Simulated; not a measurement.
# AlH3 (model cell, started as ReO3 type): following an unstable mode, part 2 of 3

Aim: this structure of AlH3 (model cell, started as ReO3 type) is to be tested for unstable modes, and one is followed downhill.

DFT PBEsol, scalar-relativistic, plane waves, PAW.

So far, highest frequency on the path or at a solved wavevector (cm⁻¹): step 2 (the dispersion) 2152. Also lowest frequency on the path (cm⁻¹): step 2 -315.

The structure was built from a prototype and need not be the compound's stable phase.

## (4) The mode frozen in, largest atomic shift 0.32 Å

The atoms are moved along the unstable eigenvector, the largest shift by 0.32 Å, with the cell fixed.

input.yaml

```yaml
crystal:
  lattice:
    - [3.4120061138, 3.4120061138, 0.0]
    - [3.4120061138, 0.0, 3.4120061138]
    - [3.4120061138, 0.0, -3.4120061138]
  atoms:
    - { symbol: Al, position: [0.0, 0.0, 0.0] }
    - { symbol: Al, position: [0.0, 0.5, 0.5] }
    - { symbol: H, position: [0.066317047, 0.25, 0.183682953] }
    - { symbol: H, position: [-0.066317047, 0.75, 0.816317047] }
    - { symbol: H, position: [0.5, 0.316317047, 0.25] }
    - { symbol: H, position: [0.5, 0.683682953, 0.75] }
    - { symbol: H, position: [0.066317047, 0.183682953, 0.683682953] }
    - { symbol: H, position: [-0.066317047, 0.816317047, 0.316317047] }
kpoints:
  mp_grid: { grid: [10, 10, 10] }
hamiltonian:
  xc: pbesol
scf:
  occupations: { method: gaussian, width: 0.02 }
output:
  forces: true
  stress: true
  eigenvalues: true
```

Run with:

```bash
$ dft run input.yaml --threads 4 --pin off --max-ram 7168MiB --backend cpu --events-out ev --progress --plain --runs-dir out
```

Numbers of over 12 decimals in the logs are rounded to 6 here.

The log of the run:

```text
[...]
Crystal: 8 atoms, lattice volume = 79.444 Å³
Basis set: ecut = 420 eV, 1471 PW (Γ), exchange–correlation on 72×72×72 points (8 copies of the dense FFT grid, shifted against one another)
Bands: 14, of which v1, the nominal top of the filled ones, is band 6 counted from 1 (5 counted from 0)
Symmetry: 12 space group operations
[...]
k-points: 116 of 1000
[...]
k-point 0: bands = [... 2 lower, -2.2331, -2.1154, 0.2506, 0.2506, 1.2761, 5.8305, 5.8305, 6.1174, ... 3 higher]
  k-point 1: bands = [... 2 lower, -2.2106, -2.1005, 0.1077, 0.1316, 1.6076, 5.6521, 5.9402, 6.0200, ... 3 higher]
  k-point 2: bands = [... 2 lower, -2.1382, -2.0215, -0.2493, -0.1761, 2.2861, 5.1863, 6.1606, 6.2350, ... 3 higher]
  k-point 115: bands = [... 2 lower, -1.4625, -1.4625, -1.4625, -1.4625, 3.8870, 3.8870, 8.7666, 8.7666, ... 3 higher]
[key lines of the parts left out:]
SCF converged after 6 iterations
Free energy (F): -1142.749239 eV
Fermi energy:    0.922610 eV
P = ⅓ Tr σ = -2.8276 GPa (-28.276 kbar)
```

Run time: 1.5 s. Hardware: 4 threads of Arm Neoverse V2, shared host; peak memory 0.41 GiB.

This step gave:

```
pressure                         : -2.828 GPa
gap on the k-mesh                : 0.7076 eV
energy from the undistorted cell : -8.227 meV/atom
```

The energy, extrapolated to zero smearing, is -8.23 meV/atom against the undistorted cell.

The run ends at a pressure of -2.83 GPa, with forces up to 0.022 eV/Å.

## (5) Energy along the mode, all amplitudes (two of the runs are shown above)

An imaginary frequency means negative curvature, so the energy should fall and then rise again as anharmonic terms take over.

This step gave:

```
depth at the lowest point sampled  : 8.227 meV/atom
largest atomic shift at that point : 0.32 Å
```

Table of energy from the parent by largest atomic shift:

```
largest atomic shift (Å)  energy from the parent (meV/atom)
                   0.000                                  0
                   0.040                             -0.219
                   0.080                             -0.857
                   0.140                              -2.47
                   0.220                              -5.31
                   0.320                              -8.23
                   0.450                              -6.15
                   0.600                               13.6
```

Displacement at unit largest shift by atom:

```
atom   x (Å)   y (Å)   z (Å)   size
 Al1   0.000   0.000   0.000  0.000
 Al2   0.000   0.000   0.000  0.000
  H3   0.000   0.707   0.707  1.000
  H4   0.000  -0.707  -0.707  1.000
  H5   0.707   0.000   0.707  1.000
  H6  -0.707   0.000  -0.707  1.000
  H7  -0.707   0.707   0.000  1.000
  H8   0.707  -0.707   0.000  1.000
```

The lowest of the steps tried is at 0.32 Å, 8.23 meV/atom below the parent; the bottom of the well need not coincide with a step.

## (6) Relaxation from the frozen mode

Starting from the lowest point found, all atoms and the cell are let go, so that strain and other modes of the same symmetry can join in.

Edit input.yaml of step 4 so:

```diff
@@ -19,3 +19,3 @@
 scf:
-  occupations: { method: gaussian, width: 0.02 }
+  occupations: { method: fixed }
 output:
@@ -24 +24,6 @@
   eigenvalues: true
+relax:
+  adjacent_minimum: "off"
+  f_tol: 0.002
+  max_steps: 120
+  cell: { stress_tol: 0.03 }
```

The log of the run:

```text
[...]
Crystal: 8 atoms, lattice volume = 79.444 Å³
Basis set: ecut = 420 eV, 1471 PW (Γ), exchange–correlation on 72×72×72 points (8 copies of the dense FFT grid, shifted against one another)
Bands: 14, of which v1, the nominal top of the filled ones, is band 6 counted from 1 (5 counted from 0)
Symmetry: 12 space group operations
[...]
k-points: 116 of 1000
[...]
SCF iter   1: F=—  HF=-1142.757601 eV  |F-HF|=—  |Δ(HF+E_count)|=         —  Δρ=7.28e-3  dr2=2.84e-2  ethr=1.77e-3  ⟨swp⟩=4.8  Hψ=8531  notcnv=0  defer=642
[...]
SCF iter   6: F=-1142.749239 eV  HF=-1142.749239 eV  |F-HF|=4.41e-11  |Δ(HF+E_count)|=   8.57e-9  Δρ=1.30e-7  dr2=8.76e-12  ethr=9.84e-12  ⟨swp⟩=6.4  Hψ=10648  notcnv=0
SCF 1 converged in 6 iterations: F = -1142.749239 eV  dr2 = 8.76e-12
[...]
relax step   1: F+E_penalty+E_count = -1142.74923910 eV  Δ(F+E_penalty+E_count) = +0.000e0 eV  max|allowed force component| = 1.587e-2 eV/Å  Δτ_max = 0.0000 Å  P = -2.828 GPa  Ω = 79.444 Å³  (6 SCF iters, dr2 threshold 1.00e-7 eV, accepted)
Crystal: 8 atoms, lattice volume = 75.407 Å³
Basis set: ecut = 420 eV, 1459 PW (Γ), exchange–correlation on 72×72×72 points (8 copies of the dense FFT grid, shifted against one another)
[...]
iter 1 solved again at ethr=3.04e-4 eV; its pass at ethr=3.10e-3 eV (dr2=3.65e-2 eV) is discarded
[...]
SCF iter   5: F=-1142.823106 eV  HF=-1142.823106 eV  |F-HF|=3.84e-9  |Δ(HF+E_count)|=   3.95e-7  Δρ=1.23e-6  dr2=1.73e-9  ethr=2.08e-9  ⟨swp⟩=2.9  Hψ=6900  notcnv=0
SCF 2 converged in 5 iterations: F = -1142.823106 eV  dr2 = 1.73e-9
[...]
relax step   2: F+E_penalty+E_count = -1142.82310581 eV  Δ(F+E_penalty+E_count) = -7.387e-2 eV  max|allowed force component| = 6.063e-2 eV/Å  Δτ_max = 0.0558 Å  P = -0.823 GPa  Ω = 75.407 Å³  energy of the carried Pulay correction = +4.037e-3 eV  (5 SCF iters, dr2 threshold 8.00e-7 eV, accepted)
Crystal: 8 atoms, lattice volume = 68.799 Å³
Basis set: ecut = 420 eV, 1333 PW (Γ), exchange–correlation on 72×72×72 points (8 copies of the dense FFT grid, shifted against one another)
[...]
SCF iter   5: F=-1142.955477 eV  HF=-1142.955477 eV  |F-HF|=2.12e-9  |Δ(HF+E_count)|=   7.83e-7  Δρ=4.59e-6  dr2=1.12e-8  ethr=6.67e-9  ⟨swp⟩=9.6  Hψ=11616  notcnv=0
SCF 3 converged in 5 iterations: F = -1142.955477 eV  dr2 = 1.12e-8
[...]
relax step   3: F+E_penalty+E_count = -1142.95547676 eV  Δ(F+E_penalty+E_count) = -1.324e-1 eV  max|allowed force component| = 6.250e-2 eV/Å  Δτ_max = 0.1991 Å  P = +0.201 GPa  Ω = 68.799 Å³  energy of the carried Pulay correction = +1.112e-2 eV  (5 SCF iters, dr2 threshold 8.00e-7 eV, accepted)
[...]
relax step   4: F+E_penalty+E_count = -1143.00828266 eV  Δ(F+E_penalty+E_count) = -5.281e-2 eV  max|allowed force component| = 4.578e-2 eV/Å  Δτ_max = 0.1964 Å  P = -0.630 GPa  Ω = 63.756 Å³  energy of the carried Pulay correction = +1.697e-2 eV  (5 SCF iters, dr2 threshold 8.00e-7 eV, accepted)
[...]
relax step   5: F+E_penalty+E_count = -1143.01305199 eV  Δ(F+E_penalty+E_count) = -4.769e-3 eV  max|allowed force component| = 5.734e-4 eV/Å  Δτ_max = 0.0293 Å  P = +0.224 GPa  Ω = 63.897 Å³  energy of the carried Pulay correction = +1.680e-2 eV  (5 SCF iters, dr2 threshold 8.00e-7 eV, accepted)
[...]
relax step   6: F+E_penalty+E_count = -1143.01290342 eV  Δ(F+E_penalty+E_count) = +1.486e-4 eV  max|allowed force component| = 5.512e-4 eV/Å  Δτ_max = 0.0098 Å  P = -0.031 GPa  Ω = 64.389 Å³  energy of the carried Pulay correction = +1.621e-2 eV  (4 SCF iters, dr2 threshold 1.97e-7 eV, accepted)
[...]
relax step   7: F+E_penalty+E_count = -1143.01292860 eV  Δ(F+E_penalty+E_count) = -2.518e-5 eV  max|allowed force component| = 1.319e-5 eV/Å  Δτ_max = 0.0004 Å  P = -0.000 GPa  Ω = 64.374 Å³  energy of the carried Pulay correction = +1.623e-2 eV  (3 SCF iters, dr2 threshold 1.25e-8 eV, accepted)
[...]
relax step   8: F+E_penalty+E_count = -1143.00486716 eV  Δ(F+E_penalty+E_count) = +8.061e-3 eV  max|allowed force component| = 5.378e-5 eV/Å  Δτ_max = 0.0000 Å  P = -0.132 GPa  Ω = 64.374 Å³  stress off target by 1.49e-1 GPa  SCF on the basis re-selected at this cell (its energy is not comparable with the rows above)  (5 SCF iters)
[...]
relax step   9: F+E_penalty+E_count = -1143.00528218 eV  Δ(F+E_penalty+E_count) = -4.150e-4 eV  max|allowed force component| = 3.936e-4 eV/Å  Δτ_max = 0.0045 Å  P = -0.001 GPa  Ω = 64.139 Å³  energy of the carried Pulay correction = +2.984e-4 eV  (4 SCF iters, dr2 threshold 5.57e-8 eV, accepted)
[...]
SCF iter   4: F=-1143.005008 eV  HF=-1143.005008 eV  |F-HF|=4.55e-12  |Δ(HF+E_count)|=  2.23e-11  Δρ=1.04e-7  dr2=8.82e-12  ethr=1.00e-12  ⟨swp⟩=10.1  Hψ=10766  notcnv=0
SCF 10 converged in 4 iterations: F = -1143.005008 eV  dr2 = 8.82e-12
relax step  10: F+E_penalty+E_count = -1143.00500834 eV  Δ(F+E_penalty+E_count) = +2.738e-4 eV  max|allowed force component| = 3.978e-4 eV/Å  Δτ_max = 0.0000 Å  P = -0.005 GPa  Ω = 64.139 Å³  stress off target by 5.95e-3 GPa  SCF on the basis re-selected at this cell (its energy is not comparable with the rows above)  (4 SCF iters)
[...]
SCF converged after 4 iterations
Free energy (F): -1143.005008 eV
[...]
Internal energy: -1143.005008 eV  (E = F + TS)
E sigma→0 (E₀):  -1143.005008 eV
Fermi energy:    1.526198 eV
[...]
--- Forces (eV/Å), atoms counted from 1 ---
  atom   1  Al    -0.00000000    -0.00000000    -0.00000000
  atom   2  Al     0.00000000    -0.00000000     0.00000000
  atom   3  H     -0.00000000     0.00039781     0.00039781
  atom   4  H      0.00000000    -0.00039781    -0.00039781
  atom   5  H      0.00039781     0.00000000     0.00039781
  atom   6  H     -0.00039781     0.00000000    -0.00039781
  atom   7  H     -0.00039781     0.00039781    -0.00000000
  atom   8  H      0.00039781    -0.00039781     0.00000000
  max |Σ_I F_I| component: 3.25e-19 eV/Å
--- Stress (GPa, compression-positive) ---
       -0.004501       0.001451      -0.001451
        0.001451      -0.004501      -0.001451
       -0.001451      -0.001451      -0.004501
  P = ⅓ Tr σ = -0.0045 GPa (-0.045 kbar)
--- Band table (eV; the first three rows and the last of 116) ---
  k-point 0: bands = [... 2 lower, 0.0367, 0.0367, 1.3878, 1.3878, 3.8922, 7.1640, 7.2286, 7.2286, ... 4 higher]
  k-point 1: bands = [... 2 lower, -0.3823, -0.0241, 1.2556, 1.3617, 4.1424, 6.9178, 7.0769, 7.7304, ... 4 higher]
  k-point 2: bands = [... 2 lower, -0.6952, -0.1471, 0.9140, 1.2174, 4.6194, 6.6674, 6.8633, 7.5785, ... 4 higher]
  k-point 115: bands = [... 2 lower, 0.4006, 0.4006, 0.4006, 0.4006, 6.4719, 6.4719, 9.5760, 9.5760, ... 4 higher]
--- Relaxed structure (8 steps of the walk, 8 accepted, 2 SCFs on fresh bases) ---
  F+E_penalty+E_count = -1143.00500834 eV   max|allowed force component| = 3.978e-4 eV/Å   (the final SCF, on the basis selected at the relaxed cell)
  cell:  # Å, volume = 64.1391 Å³
    - [3.289748, 3.289748, -0.217989]
    - [3.071760, -4.163336342344337e-17, 3.071760]
    - [3.289748, 0.217989, -3.289748]
  atoms:
    - { symbol: Al, position: [-2.5420872913454737e-18, 2.03366983307638e-18, -1.779461103941829e-18] }
    - { symbol: Al, position: [-7.806255641895632e-18, 0.5, 0.5] }
    - { symbol: H, position: [0.152591, 0.250000, 0.097409] }
    - { symbol: H, position: [-0.152591, 0.75, 0.902591] }
    - { symbol: H, position: [0.5, 0.402591, 0.250000] }
    - { symbol: H, position: [0.5, 0.597409, 0.75] }
    - { symbol: H, position: [0.152591, 0.097409, 0.597409] }
    - { symbol: H, position: [-0.152591, 0.902591, 0.402591] }
```

Run time: 15 s. Hardware: 4 threads; peak memory 0.44 GiB.

Step by step:

```
step  energy less that of the first step (eV)  largest force component (eV/Å)  pressure (GPa)  volume (Å³)
   1                                   0.0000                          0.0159           -2.83        79.44
   2                                  -0.0739                          0.0606           -0.82        75.41
   3                                  -0.2062                          0.0625            0.20        68.80
   4                                  -0.2590                          0.0458           -0.63        63.76
   5                                  -0.2638                          0.0006            0.22        63.90
   6                                  -0.2637                          0.0006           -0.03        64.39
   7                                  -0.2637                          0.0000            0.00        64.37
  8*                                  -0.2556                          0.0001           -0.13        64.37
   9                                  -0.2560                          0.0004            0.00        64.14
 10*                                  -0.2558                          0.0004            0.00        64.14
```

Relaxation steps marked * repeat the geometry before them on a plane-wave basis chosen anew for their cell, so energy and pressure can jump there.

Forces are held to the 12 operations that the run works with; a distortion that breaks them can't arise in this run.

```
conventional cell, symmetrised  before   after   change
                         a (Å)   4.825   4.344  -10.0 %
                         b (Å)   4.825   4.344  -10.0 %
                         c (Å)  11.820  11.774   -0.4 %
              volume (Å³/atom)    9.93    8.02  -19.3 %
```

The atoms that moved most (Å, as changes of fractional coordinates times the final cell):

```
atom      dx      dy      dz  length
  H5   0.265   0.000   0.265   0.375
  H8   0.265  -0.265   0.000   0.375
  H7  -0.265   0.265   0.000   0.375
  H3   0.000   0.265   0.265   0.375
  H4   0.000  -0.265  -0.265   0.375
  H6  -0.265   0.000  -0.265   0.375
```

The relaxed structure:

```cif
data_structure
_symmetry_space_group_name_H-M 'P 1'
_symmetry_Int_Tables_number 1
_cell_length_a 4.6575
_cell_length_b 4.3441
_cell_length_c 4.6575
_cell_angle_alpha 90.000
_cell_angle_beta 55.596
_cell_angle_gamma 62.202
_cell_volume 64.14
loop_
_atom_site_label
_atom_site_type_symbol
_atom_site_fract_x
_atom_site_fract_y
_atom_site_fract_z
_atom_site_occupancy
Al1 Al 0.00000 0.00000 0.00000 1
Al2 Al 0.00000 0.50000 0.50000 1
H3 H 0.15259 0.25000 0.09741 1
H4 H 0.84741 0.75000 0.90259 1
H5 H 0.50000 0.40259 0.25000 1
H6 H 0.50000 0.59741 0.75000 1
H7 H 0.15259 0.09741 0.59741 1
H8 H 0.84741 0.90259 0.40259 1
```

Numbers from this step:

| Item | Value |
| --- | --- |
| pressure | -0.004501 GPa |
| gap on the k-mesh | 2.366 eV |
| volume per atom | 8.017 Å³ |

The distorted start has space group R-3c; the relaxation ends in R-3c.

## (7) The new phase in its own primitive cell

The relaxed structure is symmetrised, reduced to its primitive cell and relaxed tightly, as its phonons need.

input.yaml

```yaml
crystal:
  lattice:
    - [2.1720622406, 1.2540407193, 3.9245300301]
    - [-2.1720622406, 1.2540407193, 3.9245300301]
    - [0.0, -2.5080814387, 3.9245300301]
  atoms:
    - { symbol: Al, position: [0.0, 0.0, 0.0] }
    - { symbol: Al, position: [0.5, 0.5, 0.5] }
    - { symbol: H, position: [0.25, 0.9025905845, 0.5974094155] }
    - { symbol: H, position: [0.75, 0.0974094155, 0.4025905845] }
    - { symbol: H, position: [0.4025905845, 0.75, 0.0974094155] }
    - { symbol: H, position: [0.5974094155, 0.25, 0.9025905845] }
    - { symbol: H, position: [0.0974094155, 0.4025905845, 0.75] }
    - { symbol: H, position: [0.9025905845, 0.5974094155, 0.25] }
kpoints:
  mp_grid: { grid: [9, 9, 9] }
hamiltonian:
  xc: pbesol
scf:
  occupations: { method: fixed }
output:
  forces: true
  stress: true
  eigenvalues: true
relax:
  adjacent_minimum: "off"
  f_tol: 0.001
  max_steps: 60
  cell: { stress_tol: 0.01 }
```

The log of the run:

```text
[...]
Crystal: 8 atoms, lattice volume = 64.139 Å³
Basis set: ecut = 420 eV, 1249 PW (Γ), exchange–correlation on 64×64×64 points (8 copies of the dense FFT grid, shifted against one another)
Bands: 14, of which v1, the nominal top of the filled ones, is band 6 counted from 1 (5 counted from 0)
Symmetry: 12 space group operations
[...]
k-points: 85 of 729
[...]
atoms:
    - { symbol: Al, position: [0.0, 0.0, 0.0] }
    - { symbol: Al, position: [0.500000, 0.500000, 0.500000] }
    - { symbol: H, position: [0.25, 0.902591, 0.597409] }
    - { symbol: H, position: [0.75, 0.097409, 0.402591] }
    - { symbol: H, position: [0.402591, 0.75, 0.097409] }
    - { symbol: H, position: [0.5974094155, 0.250000, 0.9025905845] }
    - { symbol: H, position: [0.097409, 0.402591, 0.75] }
    - { symbol: H, position: [0.902591, 0.5974094155, 0.250000] }
[key lines of the parts left out:]
SCF converged after 3 iterations
Free energy (F): -1143.004994 eV
Fermi energy:    1.511276 eV
P = ⅓ Tr σ = -0.0044 GPa (-0.044 kbar)
```

It took 1.9 s on 4 threads; peak memory 0.38 GiB; 6.7 s of CPU time.

Little changed from the start: no atom moved by 0.005 Å and no cell edge by 0.1 %.

This step gave:

| Quantity | Value |
| --- | --- |
| pressure | -0.004430 GPa |
| gap on the k-mesh | 2.381 eV |
| direct gap on mesh | 2.504 eV |

The largest force component left is 0.56 meV/Å and the pressure is -0.004 GPa, within the tolerances set. The cell now holds 8.02 Å³/atom.

(Continued in part 3 of 3.)

[Logs are printed without paths, hosts, clocks, repeated set-up lines and the standing remarks that a program may print on its own settings, such as how far it seeks lower states.]

[Hosts, paths, dates, database ids (printed as entryN), source tags and the programs' standing remarks are cut or masked in the printed files.]
